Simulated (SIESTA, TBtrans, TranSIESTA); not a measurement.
# Transport through Bi chain with one bond drawn out by 1.4 Å, part 4 of 4

How does Bi chain with one bond drawn out by 1.4 Å carry current as the voltage rises? The current runs along the third cell vector; the first and last atoms are layers of the leads.

SIESTA 5.4.2, TranSIESTA 5.4.2 and TBtrans 5.4.2; PBE, numerical atomic orbitals (SZP), PseudoDojo norm-conserving files converted to PSML; Green functions with half-infinite leads (the session's first sound run).

So far, transmission at the Fermi level: step 4 (T(E) at 0 V, case first run) 0.550; step 6 (bias -0.3 V) 0.544; step 8 (bias -0.6 V) 0.528; step 11 (bias -0.9 V) 0.505.

**14. The junction at zero bias: mesh = 450 and split = 0.1**

This step: PBE, numerical atomic orbitals (SZP), PseudoDojo norm-conserving files converted to PSML; open system by non-equilibrium Green functions (TranSIESTA 5.4.2).

Changed here: mesh cutoff 450 Ry, split 0.1. The real-space mesh must resolve the hardest pseudopotential. The electrode was run again at this level first.

DEV.fdf reads:

```
SystemLabel DEV
NumberOfAtoms 10
NumberOfSpecies 1
%block ChemicalSpeciesLabel
  1 83 Bi
%endblock ChemicalSpeciesLabel
LatticeConstant 1.0 Ang
%block LatticeVectors
  9.000000 0.000000 0.000000
  0.000000 9.000000 0.000000
  0.000000 0.000000 30.400000
%endblock LatticeVectors
AtomicCoordinatesFormat Ang
%block AtomicCoordinatesAndAtomicSpecies
  4.500000 4.500000 1.450000 1
  4.500000 4.500000 4.350000 1
  4.500000 4.500000 7.250000 1
  4.500000 4.500000 10.150000 1
  4.500000 4.500000 13.050000 1
  4.500000 4.500000 17.350000 1
  4.500000 4.500000 20.250000 1
  4.500000 4.500000 23.150000 1
  4.500000 4.500000 26.050000 1
  4.500000 4.500000 28.950000 1
%endblock AtomicCoordinatesAndAtomicSpecies
XC.Functional GGA
XC.Authors PBE
PAO.BasisSize SZP
PAO.EnergyShift 0.01 Ry
PAO.SplitNorm 0.1
Mesh.Cutoff 450 Ry
ElectronicTemperature 300 K
Spin non-polarized
MaxSCFIterations 200
SCF.MustConverge true
SCF.DM.Tolerance 0.002
SCF.H.Tolerance 0.03 eV
TS.SCF.DM.Tolerance 0.0001
TS.SCF.H.Tolerance 2.205e-04 Ry
SCF.Mixer.Method Pulay
SCF.Mixer.Weight 0.1
SCF.Mixer.History 10
WriteMullikenPop 1
%block kgrid.MonkhorstPack
  1 0 0 0.0
  0 1 0 0.0
  0 0 5 0.0
%endblock kgrid.MonkhorstPack
%block TS.Elecs
  Left
  Right
%endblock TS.Elecs
%block TS.Elec.Left
  HS ELEC.TSHS
  DM-init bulk
  chemical-potential Left
  semi-inf-direction -A3
  electrode-position 1
  bulk true
  Eta 0.0001 eV
  Out-of-core true
  tbt.Out-of-core false
%endblock TS.Elec.Left
%block TS.Elec.Right
  HS ELEC.TSHS
  DM-init bulk
  chemical-potential Right
  semi-inf-direction +A3
  electrode-position end -1
  bulk true
  Eta 0.0001 eV
  Out-of-core true
  tbt.Out-of-core false
%endblock TS.Elec.Right
%block TS.ChemPots
  Left
  Right
%endblock TS.ChemPots
%block TS.ChemPot.Left
  mu V/2
  contour.eq
    begin
      C-Left
      T-Left
    end
%endblock TS.ChemPot.Left
%block TS.Contour.C-Left
  part circle
  from -50.0 eV + V/2 to -10 kT + V/2
  points 25
  method g-legendre
%endblock TS.Contour.C-Left
%block TS.Contour.T-Left
  part tail
  from prev to inf
  points 10
  method g-fermi
%endblock TS.Contour.T-Left
%block TS.ChemPot.Right
  mu -V/2
  contour.eq
    begin
      C-Right
      T-Right
    end
%endblock TS.ChemPot.Right
%block TS.Contour.C-Right
  part circle
  from -50.0 eV - V/2 to -10 kT - V/2
  points 25
  method g-legendre
%endblock TS.Contour.C-Right
%block TS.Contour.T-Right
  part tail
  from prev to inf
  points 10
  method g-fermi
%endblock TS.Contour.T-Right
TS.Elecs.Neglect.Principal true
TS.Contours.Eq.Pole 2.5 eV
%block TS.Contours.nEq
  neq
%endblock TS.Contours.nEq
%block TS.Contour.nEq.neq
  part line
  from -|V|/2 - 5 kT to |V|/2 + 5 kT
  delta 0.02 eV
  method mid-rule
%endblock TS.Contour.nEq.neq
SaveElectrostaticPotential true
DM.UseSaveDM true
SolutionMethod transiesta
TS.Voltage 0 eV
TS.SCF.dQ.Converge false
TS.Contours.nEq.Eta 0.005 eV
```

Command:

```console
$ OMP_NUM_THREADS=1 mpirun -n 2 siesta DEV.fdf > main.v0.scf0.out
```

Log:

```text
[...]
initatomlists: Number of atoms, orbitals, and projectors:     10   140   180
siesta: k-grid: Number of k-points = 3
ts: Voltage                                         =    0.0000 Volts
Attempting to read DM, EDM from TSDE file... Failed...
Attempting to read DM from file... Failed...
InitMesh: MESH = 120 x 120 x 400 = 5760000
[...]
iscf     Eharris(eV)        E_KS(eV)     FreeEng(eV)     dDmax    Ef(eV) dHmax(eV)
[...]
ts-scf:    8   -26188.223999   -26188.188523   -26188.188523  0.000688 -4.184037  0.012755
[...]
ts-q:    59.243    44.196     0.759    44.196     0.759 -0.429E-01
ts-scf:   11   -26188.177504   -26188.174096   -26188.174096  0.000079 -4.184037  0.001569
[...]
SCF Convergence by DM+H criterion
max |DM_out - DM_in|         :     0.0000789446
max |H_out - H_in|      (eV) :     0.0015685824
     Q(TS) - Q(dev)          :    -0.0429367238
SCF cycle converged after 11 iterations
Total charge                  [Q]  :    149.95706
Excess charge                [dQ]  : -4.29367E-02
siesta:         Total =  -22300.312174
siesta:         Fermi =      -4.184037
dhscf: Vacuum level (max, mean) =    0.040938   -0.052150 eV
Job completed
```

Run time: 47 s. Hardware: 2 MPI ranks of Arm Neoverse V2, shared host; peak memory 1.2 GiB.

Numbers from this step:

```
excess charge of the open region : -0.0429 e
```

The open region is not held to a fixed charge; it ends 0.043 electron under neutrality, which can shift levels.

**15. T(E) at 0 V: mesh = 450 and split = 0.1**

This step: PBE, numerical atomic orbitals (SZP), PseudoDojo norm-conserving files converted to PSML; open system by non-equilibrium Green functions (TBtrans 5.4.2).

TBT.fdf reads:

```
TS.Voltage 0 eV
%block TBT.k
  1 0 0 0.0
  0 1 0 0.0
  0 0 1 0.0
%endblock TBT.k
%block TBT.Contour.line
  from -2.0125 eV to 2.0125 eV
  delta 0.025 eV
  method mid-rule
%endblock TBT.Contour.line
TBT.T.Bulk true
TBT.DOS.Gf true
TBT.T.Eig 3
TBT.Elecs.Eta 0.0001 eV
TBT.DOS.A true
TBT.Current.Orb true
%include DEV.fdf
```

Command:

```console
$ OMP_NUM_THREADS=1 mpirun -n 2 tbtrans TBT.fdf > main.v0.tbt0.out
```

Log:

```text
[set-up: chosen lines alone; mixer, timer, moment and ruler lines and repeats of a warning are left out throughout]
                           *  WELCOME TO TBtrans  *
reinit: Reading from file TBT.fdf
reinit: System Label: DEV
tbt: Number of transport k-points = 1
tbt: Electronic temperature (reference)             =  300.0000 K
tbt: No applied bias
tbt:           >> Electrodes <<
tbt: >> Left
tbt:   Chemical shift                               =    0.000000 eV
tbt:   Electronic temperature                       =  300.000000 K
[...]
tbt:   Chemical shift                               =    0.000000 eV
tbt:   Electronic temperature                       =  300.000000 K
tbt:   Electrode self-energy imaginary Eta          =  0.1000E-03 eV
ts:              >> TBtrans contour <<
 Left principal cell is perfect!
 Right principal cell is perfect!
Region (4): [A]-device
  [ 4 -- 7 ]
  [ 1 -- 3 ]
  [ 4 -- 5 ]
  [ 8 -- 10 ]
  [ 6 -- 7 ]
Region (3): [TRI] device region
tbt: [memory] sum of electrode and sparse: 427.523 kB
tbt: Estimated file size of DEV.TBT.nc: 1.585 MB
[...]
Currents (ensure entire Fermi function window):
Left -> Right, V [V] / I [A]:  0.00000     V /  0.00000     A
Left -> Right, V [V] / P [W]:  0.00000     V /  0.00000     W
```

Wall time 1.4 s (2 MPI ranks); peak memory 0.22 GiB.

This step gave:

- transmission at the Fermi level: 0.5495

One spin. Transmission against energy, zero at the Fermi level:

energy (eV), transmission and a bar from the least value:
```
   -2.000      0.169 
   -1.900      0.178 #
   -1.800      0.188 #
   -1.700      0.197 ##
   -1.600      0.206 ###
   -1.500      0.216 ###
   -1.400      0.229 ####
   -1.300      0.247 ######
   -1.200      0.265 #######
   -1.100      0.284 ########
   -1.000      0.304 ##########
   -0.900      0.326 ###########
   -0.800      0.351 #############
   -0.700      0.376 ###############
   -0.600      0.404 #################
   -0.500      0.432 ###################
   -0.400      0.460 #####################
   -0.300      0.487 #######################
   -0.200      0.511 ########################
   -0.100      0.532 ##########################
    0.000      0.550 ###########################
    0.100      0.563 ############################
    0.200      0.574 #############################
    0.300      0.581 #############################
    0.400      0.586 ##############################
    0.500      0.589 ##############################
    0.600      0.590 ##############################
    0.625      0.590 ##############################
    0.700      0.590 ##############################
    0.800      0.588 ##############################
    0.900      0.586 ##############################
    1.000      0.582 #############################
    1.100      0.577 #############################
    1.200      0.569 #############################
    1.300      0.559 ############################
    1.400      0.546 ###########################
    1.500      0.528 ##########################
    1.600      0.503 ########################
    1.700      0.468 #####################
    1.800      0.419 ##################
    1.900      0.418 ##################
    2.000      0.419 ##################
```

The conductance is 0.549 G0, within 0.5 % of that of the case first run. The largest eigenchannels at the Fermi level pass 0.34, 0.10 and 0.10.

**16. The I-V curve, case mesh cutoff 450 Ry, split 0.1**

This step: PBE, numerical atomic orbitals (SZP), PseudoDojo norm-conserving files converted to PSML; open system by non-equilibrium Green functions (SIESTA post-processed).

Current through one cell, both spins against bias:

| bias (V) | self-consistent (μA) | from the zero-bias transmission (μA) |
| --- | --- | --- |
| 0.000 | 0 | 0 |
| -0.300 | -12.6 | -12.7 |
| -0.600 | -24.4 | -25.3 |

**17. Summary of results**

* conductance, first run: 0.549 G₀
* conductance, mesh cutoff 450 Ry, split 0.1: 0.549 G₀
* current at -0.9 V, first run: -35.0 μA
* current at -0.6 V, mesh cutoff 450 Ry, split 0.1: -24.4 μA

What this shows: The junction conducts 0.549 G0 at zero bias and carries -35.0 μA at -0.9 V. In the case first run the junction passes 18 % of what the lead's channels allow. At -0.9 V the self-consistent current is 0.93 times what the zero-bias transmission gives. The geometry stands as built, unrelaxed. The leads are evenly spaced chains of single atoms, an idealisation: real ones can dimerise or buckle, and some carry moments. Spin-orbit coupling is left out. Of the session's 18 records, 5 are not shown: repeated electrode runs and relaxations, cycles of the same form as earlier ones, some side tests of settings, or summaries that rest on unsound runs.

[Logs are printed without paths, hosts, clocks, repeated set-up lines and the standing remarks that a program may print on its own settings, such as how far it seeks lower states.]

[Hosts, paths, dates, database ids (printed as entryN), source tags and the programs' standing remarks are cut or masked in the printed files.]

[The hand estimate by Mott's formula is printed only where it lies within 25 % of the full integral.]
